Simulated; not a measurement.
# Simulated STM of Pd(110)-(1x2)-I, longbridge site, part 2 of 3

What would an STM show on Pd(110)-(1x2)-I, longbridge site at several biases?

Plane-wave DFT, r2SCAN, built-in PAW (the session's first sound run).

So far, work function, upper face (eV): step 2 (relaxation) 4.32.

## 3. Images and spectra

This step: plane-wave DFT, r2SCAN, built-in PAW; Tersoff-Hamann images.

In the Tersoff-Hamann model the current follows the density of the states between the Fermi level and the bias, at the tip's place. That density is a faint tail, so the mesh is dense, empty bands are added and converged tightly, and narrow windows give the spectrum.

input.yaml reads:

```yaml
crystal:
  lattice:
    - [7.78, 0.0, 0.0]
    - [0.0, 2.7506453788, 0.0]
    - [0.0, 0.0, 24.5639373585]
  atoms:
    - { symbol: Pd, position: [0.0, 0.0, 0.3460357302] }
    - { symbol: Pd, position: [0.5, 0.0, 0.3460357302] }
    - { symbol: Pd, position: [0.25, 0.5, 0.402025235] }
    - { symbol: Pd, position: [0.75, 0.5, 0.402025235] }
    - { symbol: Pd, position: [-0.0045266078, 0.0, 0.4586588594] }
    - { symbol: Pd, position: [0.5045266078, 0.0, 0.4586588594] }
    - { symbol: Pd, position: [0.25, 0.5, 0.5131799931] }
    - { symbol: Pd, position: [0.75, 0.5, 0.5194439767] }
    - { symbol: Pd, position: [0.0055647381, 0.0, 0.5715463396] }
    - { symbol: Pd, position: [0.4944352619, 0.0, 0.5715463396] }
    - { symbol: I, position: [0.25, 0.0, 0.6512670845] }
kpoints:
  mp_grid: { grid: [8, 22, 1] }
hamiltonian:
  xc: r2scan
scf:
  occupations: { method: fermi_dirac, width: 0.05 }
  convergence: { dr2_threshold: 1.0e-09 }
  n_extra_bands: 23
efield:
  axis: 3
  dipole_correction: true
  ramp_position: 0.97
  ramp_width: 0.06
output:
  band_densities:
    - { e_range: [-0.3, 0] }
    - { e_range: [-1.0, 0] }
    - { e_range: [-2.0, 0] }
    - { e_range: [0, 0.3] }
    - { e_range: [0, 1.0] }
    - { e_range: [0, 2.0] }
    - { e_range: [-2.0, -1.8] }
    - { e_range: [-1.8, -1.6] }
    - { e_range: [-1.6, -1.4] }
    - { e_range: [-1.4, -1.2] }
    - { e_range: [-1.2, -1.0] }
    - { e_range: [-1.0, -0.8] }
    - { e_range: [-0.8, -0.6] }
    - { e_range: [-0.6, -0.4] }
    - { e_range: [-0.4, -0.2] }
    - { e_range: [-0.2, 0.0] }
    - { e_range: [0.0, 0.2] }
    - { e_range: [0.2, 0.4] }
    - { e_range: [0.4, 0.6] }
    - { e_range: [0.6, 0.8] }
    - { e_range: [0.8, 1.0] }
    - { e_range: [1.0, 1.2] }
    - { e_range: [1.2, 1.4] }
    - { e_range: [1.4, 1.6] }
    - { e_range: [1.6, 1.8] }
    - { e_range: [1.8, 2.0] }
  band_residual_tolerance: 0.0001
  dos: { projected: true, e_range: [-5, 4] }
  write_potential: true
  write_density: true
  volumetric_format: npy
```

Command:

```sh
$ dft run input.yaml --threads 4 --pin off --max-ram 12288MiB --backend cpu --events-out ev --progress --plain --runs-dir out
```

Numbers of over 12 decimals in the logs are rounded to 6 here.

The log of the run:

```text
[...]
Crystal: 11 atoms, lattice volume = 525.669 Å³
Basis set: ecut = 500 eV, 13179 PW (Γ), exchange–correlation on 240×96×720 points (64 copies of the dense FFT grid, shifted against one another)
Bands: 122, of which v1, the nominal top of the filled ones, is band 99 counted from 1 (98 counted from 0)
Symmetry: 4 space group operations
[...]
k-points: 60 of 176
[...]
SCF iter   1: F=—  HF=-77381.177368 eV  |F-HF|=—  |Δ(HF+E_count)|=         —  Δρ=1.24e-2  dr2=1.16e0  dr2_τ=1.08e-1  ethr=1.77e-3  p=0.064 e·Å  D=2.20e-2 V/Å  ΔV_dip=-0.54 eV  dr2_dipole=1.21e-1  V_vac-E_F(+/−)=4.38/4.92 eV  ⟨swp⟩=8.2  Hψ=33538  notcnv=0  defer=412
[...]
SCF iter  21: F=-77381.271425 eV  HF=-77381.271425 eV  |F-HF|=1.89e-10  |Δ(HF+E_count)|=  3.06e-10  Δρ=1.84e-7  dr2=4.47e-10  dr2_τ=1.25e-11  ethr=1.00e-12  p=0.067 e·Å  D=2.31e-2 V/Å  ΔV_dip=-0.57 eV  dr2_dipole=8.86e-14  V_vac-E_F(+/−)=4.27/4.83 eV  ⟨swp⟩=2.0  Hψ=16414  notcnv=0
SCF 1 converged in 21 iterations: F = -77381.271425 eV  dr2 = 4.47e-10
[...]
SCF converged after 21 iterations
[...]
Free energy (F): -77381.271425 eV
[...]
Internal energy: -77381.095482 eV  (E = F + TS)
E sigma→0 (E₀):  -77381.183454 eV
Entropy (-TS):   -0.175943 eV (-15.995 meV/atom)
Fermi energy:    3.077827 eV
Dipole field:    D = 0.023083 V/Å  (p = 0.067058 e·Å, saw-weighted, corrected)
Work function:   Φ+ = 4.2659 eV   Φ− = 4.8329 eV
[...]
--- Band table (eV; the first three rows and the last of 60) ---
  k-point 0: bands = [... 95 lower, 2.8582, 2.8760, 2.9398, 2.9750, 3.0104, 3.1484, 3.2934, 3.4072, ... 19 higher]
  k-point 1: bands = [... 95 lower, 2.7786, 2.8311, 2.9191, 2.9213, 3.0109, 3.1148, 3.2239, 3.6437, ... 19 higher]
  k-point 2: bands = [... 95 lower, 2.6775, 2.7300, 2.7601, 3.0595, 3.0700, 3.1552, 3.2629, 3.8663, ... 19 higher]
  k-point 59: bands = [... 95 lower, 3.2043, 3.2279, 3.3997, 3.5504, 5.6405, 5.7369, 6.0037, 6.1184, ... 19 higher]
--- Band densities, each state counted as filled ---
  window                                       electrons  max residual (eV)  cut levels
  e_range: [-0.3, 0]                            7.068182             1.8e-6           0
  e_range: [-1, 0]                             23.261364             1.8e-6           0
  e_range: [-2, 0]                             43.795455             1.8e-6           0
  e_range: [0, 0.3]                             4.147727             1.3e-5           0
  e_range: [0, 1]                               6.215909             4.1e-5           0
  e_range: [0, 2]                               8.863636             4.5e-5           0
  e_range: [-2, -1.8]                           3.590909             1.2e-6           0
  e_range: [-1.8, -1.6]                         4.136364             1.5e-6           0
  e_range: [-1.6, -1.4]                         4.170455             1.1e-6           0
  e_range: [-1.4, -1.2]                         4.761364             1.3e-6           0
  e_range: [-1.2, -1]                           3.875000             1.3e-6           0
  e_range: [-1, -0.8]                           3.738636             1.1e-6           0
  e_range: [-0.8, -0.6]                         4.625000             1.2e-6           0
  e_range: [-0.6, -0.4]                         5.113636             1.2e-6           0
  e_range: [-0.4, -0.2]                         5.068182             1.1e-6           0
  e_range: [-0.2, 0]                            4.715909             1.8e-6           0
  e_range: [0, 0.2]                             3.500000             1.3e-5           0
  e_range: [0.2, 0.4]                           0.965909             7.6e-6           0
  e_range: [0.4, 0.6]                           0.488636             3.2e-5           0
  e_range: [0.6, 0.8]                           0.545455             4.1e-5           0
  e_range: [0.8, 1]                             0.715909             3.8e-5           0
  e_range: [1, 1.2]                             0.568182             2.8e-5           0
  e_range: [1.2, 1.4]                           0.590909             3.6e-5           0
  e_range: [1.4, 1.6]                           0.318182             3.4e-5           0
  e_range: [1.6, 1.8]                           0.750000             2.7e-5           0
  e_range: [1.8, 2]                             0.420455             4.5e-5           0
```

Elapsed: 10 min, on 4 threads of Arm Neoverse V1, shared host; peak memory 5.9 GiB; 40 min of CPU time.

Numbers from this step:

```yaml
energy_at_zero_smearing: -77381.1835 eV
work_function_upper_face: 4.266 eV
work_function_lower_face: 4.833 eV
dipole_along_the_normal: 0.06706 e·Å
decay_constant_at_minus_0p3_v: 1.237 Å⁻¹
decay_constant_at_minus_1_v: 1.246 Å⁻¹
decay_constant_at_minus_2_v: 1.283 Å⁻¹
decay_constant_at_plus_0p3_v: 1.238 Å⁻¹
decay_constant_at_plus_1_v: 1.119 Å⁻¹
decay_constant_at_plus_2_v: 0.9824 Å⁻¹
step_between_the_vacuum_levels: -0.5670 eV
```

Tip height over the top atom over a1 and a2. Constant current at the density 5.669e-06 e/Å^3, sample bias +1 V.

Values in Å, 12 rows by 16 columns, each cell a mean:
```
3.98 4.16 4.28 4.35 4.36 4.32 4.23 4.08 3.87 3.62 3.37 3.20 3.16 3.27 3.48 3.74
3.97 4.14 4.27 4.34 4.35 4.31 4.22 4.07 3.86 3.61 3.36 3.20 3.16 3.26 3.47 3.73
3.95 4.13 4.25 4.32 4.33 4.29 4.20 4.05 3.84 3.59 3.35 3.19 3.16 3.25 3.45 3.71
3.93 4.11 4.23 4.30 4.31 4.27 4.18 4.03 3.82 3.57 3.34 3.18 3.15 3.24 3.44 3.69
3.91 4.09 4.21 4.28 4.30 4.26 4.16 4.01 3.80 3.55 3.32 3.18 3.14 3.23 3.42 3.67
3.90 4.08 4.20 4.27 4.29 4.25 4.15 4.00 3.79 3.55 3.32 3.17 3.14 3.23 3.42 3.66
3.90 4.08 4.21 4.28 4.29 4.25 4.16 4.01 3.79 3.55 3.32 3.17 3.14 3.23 3.42 3.66
3.92 4.10 4.22 4.29 4.30 4.26 4.17 4.02 3.81 3.56 3.33 3.18 3.15 3.23 3.43 3.68
3.94 4.12 4.24 4.31 4.32 4.28 4.19 4.04 3.83 3.58 3.34 3.19 3.15 3.24 3.45 3.70
3.96 4.14 4.26 4.33 4.34 4.30 4.21 4.06 3.85 3.60 3.36 3.19 3.16 3.25 3.46 3.72
3.97 4.15 4.27 4.34 4.36 4.32 4.22 4.08 3.86 3.61 3.37 3.20 3.16 3.26 3.48 3.73
3.98 4.16 4.28 4.35 4.36 4.32 4.23 4.08 3.87 3.62 3.37 3.20 3.17 3.27 3.48 3.74
```
Columns: a1 from 0 to 0.967; rows upwards: a2 from 0 to 0.958.

Tip height over the top atom over a1 and a2. Constant current at the density 2.231e-05 e/Å^3, sample bias +2 V.

Ten even steps from '0' (2.91 Å) to '9' (4.39 Å):
```
678899999999887654321000012345
678899999999887654321000012345
678899999999887654321000012345
678899999999887654321000012345
678899999999887654321000012345
678899999999887654321000012345
678899999999887654321000012345
678899999999887654321000012345
678899999999887654321000012345
678899999999887654321000012345
678899999999887654321000012345
678899999999887654321000012345
678899999999887654321000012345
678899999999887654321000012345
678899999999887654321000012345
678899999999887654321000012345
678899999999887654321000012345
678899999999887654321000012345
678899999999887654321000012345
678899999999887654321000012345
678899999999887654321000012345
678899999999887654321000012345
678899999999887654321000012345
678899999999887654321000012345
```
Columns: a1 from 0 to 0.967; rows upwards: a2 from 0 to 0.958.

Tip height over the top atom over a1 and a2. Constant current at the density 4.616e-06 e/Å^3, sample bias -1 V.

Ten even steps from '_' (2.78 Å) to '@' (4.36 Å):
```
####%%@@@@@@@@@@@@@@@@@@@@%%####**++==::..________..::==++**
####%%%%@@@@@@@@@@@@@@@@%%%%####**++==::..________..::==++**
####%%%%@@@@@@@@@@@@@@@@%%%%####**++==::..________..::==++**
####%%%%@@@@@@@@@@@@@@@@%%%%####**++==::..________..::==++**
####%%%%@@@@@@@@@@@@@@@@%%%%####**++==::..________..::==++**
**##%%%%@@@@@@@@@@@@@@@@%%%%##****++--::..________..::--++**
**##%%%%@@@@@@@@@@@@@@@@%%%%##****++--::..________..::--++**
**##%%%%@@@@@@@@@@@@@@@@%%%%##**++==--::..________..::--==++
**##%%%%@@@@@@@@@@@@@@@@%%%%##**++==--::..________..::--==++
**##%%%%@@@@@@@@@@@@@@@@%%%%##**++==--::..________..::--==++
**##%%%%@@@@@@@@@@@@@@@@%%%%##**++==--::..________..::--==++
**##%%%%@@@@@@@@@@@@@@@@%%%%##**++==--::..________..::--==++
**##%%%%@@@@@@@@@@@@@@@@%%%%##**++==--::..________..::--==++
**##%%%%@@@@@@@@@@@@@@@@%%%%##**++==--::..________..::--==++
**##%%%%@@@@@@@@@@@@@@@@%%%%##**++==--::..________..::--==++
**##%%%%@@@@@@@@@@@@@@@@%%%%##**++==--::..________..::--==++
**##%%%%@@@@@@@@@@@@@@@@%%%%##****++--::..________..::--++**
**##%%%%@@@@@@@@@@@@@@@@%%%%##****++--::..________..::--++**
####%%%%@@@@@@@@@@@@@@@@%%%%####**++==::..________..::==++**
####%%%%@@@@@@@@@@@@@@@@%%%%####**++==::..________..::==++**
####%%%%@@@@@@@@@@@@@@@@%%%%####**++==::..________..::==++**
####%%%%@@@@@@@@@@@@@@@@%%%%####**++==::..________..::==++**
####%%@@@@@@@@@@@@@@@@@@@@%%####**++==::..________..::==++**
####%%@@@@@@@@@@@@@@@@@@@@%%####**++==::..________..::==++**
```
Columns: a1 from 0 to 0.967; rows upwards: a2 from 0 to 0.958.

Tip height over the top atom over a1 and a2. Constant current at the density 6.474e-06 e/Å^3, sample bias -2 V.

Values in Å, 12 rows by 16 columns, each cell a mean:
```
3.95 4.14 4.27 4.34 4.36 4.32 4.22 4.06 3.83 3.53 3.19 2.91 2.84 3.02 3.35 3.68
3.94 4.13 4.26 4.33 4.35 4.31 4.21 4.05 3.82 3.52 3.18 2.90 2.83 3.02 3.34 3.67
3.93 4.12 4.25 4.32 4.33 4.29 4.20 4.04 3.80 3.51 3.17 2.89 2.82 3.00 3.33 3.65
3.91 4.10 4.23 4.30 4.32 4.28 4.18 4.02 3.79 3.49 3.15 2.88 2.81 2.99 3.31 3.64
3.90 4.09 4.22 4.29 4.31 4.27 4.17 4.01 3.77 3.47 3.14 2.87 2.80 2.97 3.29 3.62
3.89 4.08 4.21 4.29 4.30 4.26 4.16 4.00 3.77 3.47 3.13 2.86 2.79 2.97 3.29 3.61
3.89 4.09 4.22 4.29 4.30 4.26 4.16 4.00 3.77 3.47 3.13 2.86 2.80 2.97 3.29 3.62
3.90 4.10 4.23 4.30 4.31 4.27 4.17 4.02 3.78 3.48 3.14 2.87 2.80 2.98 3.30 3.63
3.92 4.11 4.24 4.31 4.33 4.29 4.19 4.03 3.80 3.50 3.16 2.88 2.81 2.99 3.32 3.65
3.93 4.13 4.26 4.33 4.34 4.30 4.20 4.05 3.81 3.52 3.18 2.90 2.83 3.01 3.34 3.66
3.95 4.14 4.27 4.34 4.35 4.31 4.22 4.06 3.83 3.53 3.19 2.91 2.83 3.02 3.35 3.68
3.95 4.14 4.27 4.34 4.36 4.32 4.22 4.06 3.83 3.54 3.20 2.91 2.84 3.03 3.36 3.68
```
Columns: a1 from 0 to 0.967; rows upwards: a2 from 0 to 0.958.

Density over a1 and a2. Constant height 4 Å over the top atom, sample bias -2 V.

Ten even steps from '_' (0.06 × 1e-5 e/Å³) to '@' (1.75 × 1e-5 e/Å³):
```
::--==**##%%@@@@@@@@%%##**==--::....____________________....
::--==**##%%@@@@@@@@%%##**==--::....____________________....
::--==++##%%@@@@@@@@%%##++==--::....____________________....
::--==++##%%@@@@@@@@%%##++==--::....____________________....
::--==++**%%%%@@@@%%%%**++==--::....____________________....
::--==++**##%%@@@@%%##**++==--::....____________________....
::--==++**##%%%%%%%%##**++==--::....____________________....
::--==++**##%%%%%%%%##**++==--::....____________________....
::--==++**####%%%%####**++==--::....____________________....
::--==++**####%%%%####**++==--::....____________________....
::--==++**####%%%%####**++==--::....____________________....
::--==++**####%%%%####**++==--::....____________________....
::--==++**####%%%%####**++==--::....____________________....
::--==++**####%%%%####**++==--::....____________________....
::--==++**####%%%%####**++==--::....____________________....
::--==++**##%%%%%%%%##**++==--::....____________________....
::--==++**##%%%%%%%%##**++==--::....____________________....
::--==++**##%%@@@@%%##**++==--::....____________________....
::--==++**%%%%@@@@%%%%**++==--::....____________________....
::--==++##%%@@@@@@@@%%##++==--::....____________________....
::--==++##%%@@@@@@@@%%##++==--::....____________________....
::--==**##%%@@@@@@@@%%##**==--::....____________________....
::--==**##%%@@@@@@@@%%##**==--::....____________________....
::--==**##%%@@@@@@@@%%##**==--::....____________________....
```
Columns: a1 from 0 to 0.967; rows upwards: a2 from 0 to 0.958.

Local density of states 4 A over the top atom against energy, zero at the Fermi level; values in e/(Å³ eV):

```csv
energy (eV),mean over the cell,over I (atom 11),over Pd (atom 9)
-1.90,1.5e-6,4.3e-6,1.1e-6
-1.70,2.4e-6,6.4e-6,1.8e-6
-1.50,1.7e-6,5.3e-6,1.3e-6
-1.30,1.5e-6,5.0e-6,1.2e-6
-1.10,2.2e-6,6.6e-6,1.5e-6
-0.90,1.2e-6,3.6e-6,8.1e-7
-0.70,3.0e-6,6.8e-6,2.6e-6
-0.50,4.9e-6,1.2e-5,4.2e-6
-0.30,7.4e-6,2.1e-5,5.7e-6
-0.10,6.5e-6,1.8e-5,5.2e-6
0.10,4.8e-6,1.4e-5,3.8e-6
0.30,3.3e-6,1.1e-5,2.8e-6
0.50,3.4e-6,9.3e-6,2.8e-6
0.70,7.6e-6,1.6e-5,6.5e-6
0.90,9.3e-6,2.1e-5,8.4e-6
1.10,1.2e-5,2.3e-5,1.1e-5
1.30,1.4e-5,3.1e-5,1.2e-5
1.50,1.3e-5,2.7e-5,1.2e-5
1.70,3.1e-5,7.1e-5,2.5e-5
1.90,1.4e-5,3.2e-5,1.1e-5
```

States from 0 to 0.3 eV. Table of planar mean of the window's density by height over the top atom:

```csv
height over the top atom (Å),planar mean of the window's density (e/Å³)
1.50,6.4e-4
1.75,3.6e-4
2.00,2.0e-4
2.25,1.1e-4
2.50,5.7e-5
2.75,3.0e-5
3.00,1.6e-5
3.25,8.6e-6
3.50,4.6e-6
3.75,2.5e-6
4.00,1.3e-6
4.25,7.2e-7
4.50,3.9e-7
4.75,2.1e-7
5.00,1.2e-7
5.25,6.3e-8
5.50,3.5e-8
5.75,1.9e-8
6.00,1.1e-8
6.25,5.8e-9
6.50,3.2e-9
6.75,1.8e-9
7.00,9.6e-10
```

Projected DOS per atom over height of the atomic layer and energy from the Fermi level. Layers: Pd2 Pd2 Pd2 Pd2 Pd2 I from below.

Ten even steps from '_' (0.01 states/eV) to '@' (3.03 states/eV), each cell a mean:
```
__________..
__________..
____________
____________
____________
____________
____________
__________..
____________
++++++++--..
@@##**##++..
%%**==##**__
%%++******..
@@==++==%%..
##++++++##..
%%##%%##%%..
++**++****..
**%%==####::
::========..
::**##++==--
..++@@++--::
__--**++::--
```
Columns: height of the atomic layer (Å) from 8.5 to 16.0 (not evenly spaced); rows upwards: energy from the Fermi level (eV) from -4.97 to 3.92.

Band density in the ca plane at fractional y = 0.000, with atoms of Pd and I within 0.2 Å of it.

Ten steps, logarithmic in the rise over the least value, from '0' (0.00 Å⁻³) to '9' (0.47 Å⁻³), each cell a mean:
```
35899863258998622688863100000000000000000000
24577741136876312456652100000000000000000000
12344310013443101223331000000000000000000000
01111100000111000001110000000000000000000000
00000001100000011000000000000000000000000000
00000001100000011000000000000000000000000000
01111100000111000001110000000000000000000000
12344310013543101223331000000000000000000000
24678741146876412466653100000000000000000000
35899963259998622688863100000000000000000000
35899974268999632689974100000000000000000000
24688863146887521478873101100000000000000000
12466531023564310255541112211000000000000000
11233100001221100012211222221100000000000000
00111001110000011000012312222100000000000000
00010011110000111100013312222100000000000000
01111001110000011000012312222100000000000000
11233210011222100012211222221100000000000000
13466531023565310255541112211000000000000000
24688863146897521478873101100000000000000000
35899974269999632689974100000000000000000000
```
Columns run along c (16.0 Å, from fractional 0.29 to 0.94 of the cell), rows up along a (7.8 Å). Atoms in or near the plane, at fractional coordinates: Pd at (0.35, 0.00), Pd at (0.35, 0.50), Pd at (0.46, 0.00), Pd at (0.46, 0.50), Pd at (0.57, 0.01), Pd at (0.57, 0.49), I at (0.65, 0.25).

(Part 2 of 3 ends here.)

[Logs are printed without paths, hosts, clocks, repeated set-up lines and the standing remarks that a program may print on its own settings, such as how far it seeks lower states.]

[Hosts, paths, dates, database ids (printed as entryN), source tags and the programs' standing remarks are cut or masked in the printed files.]
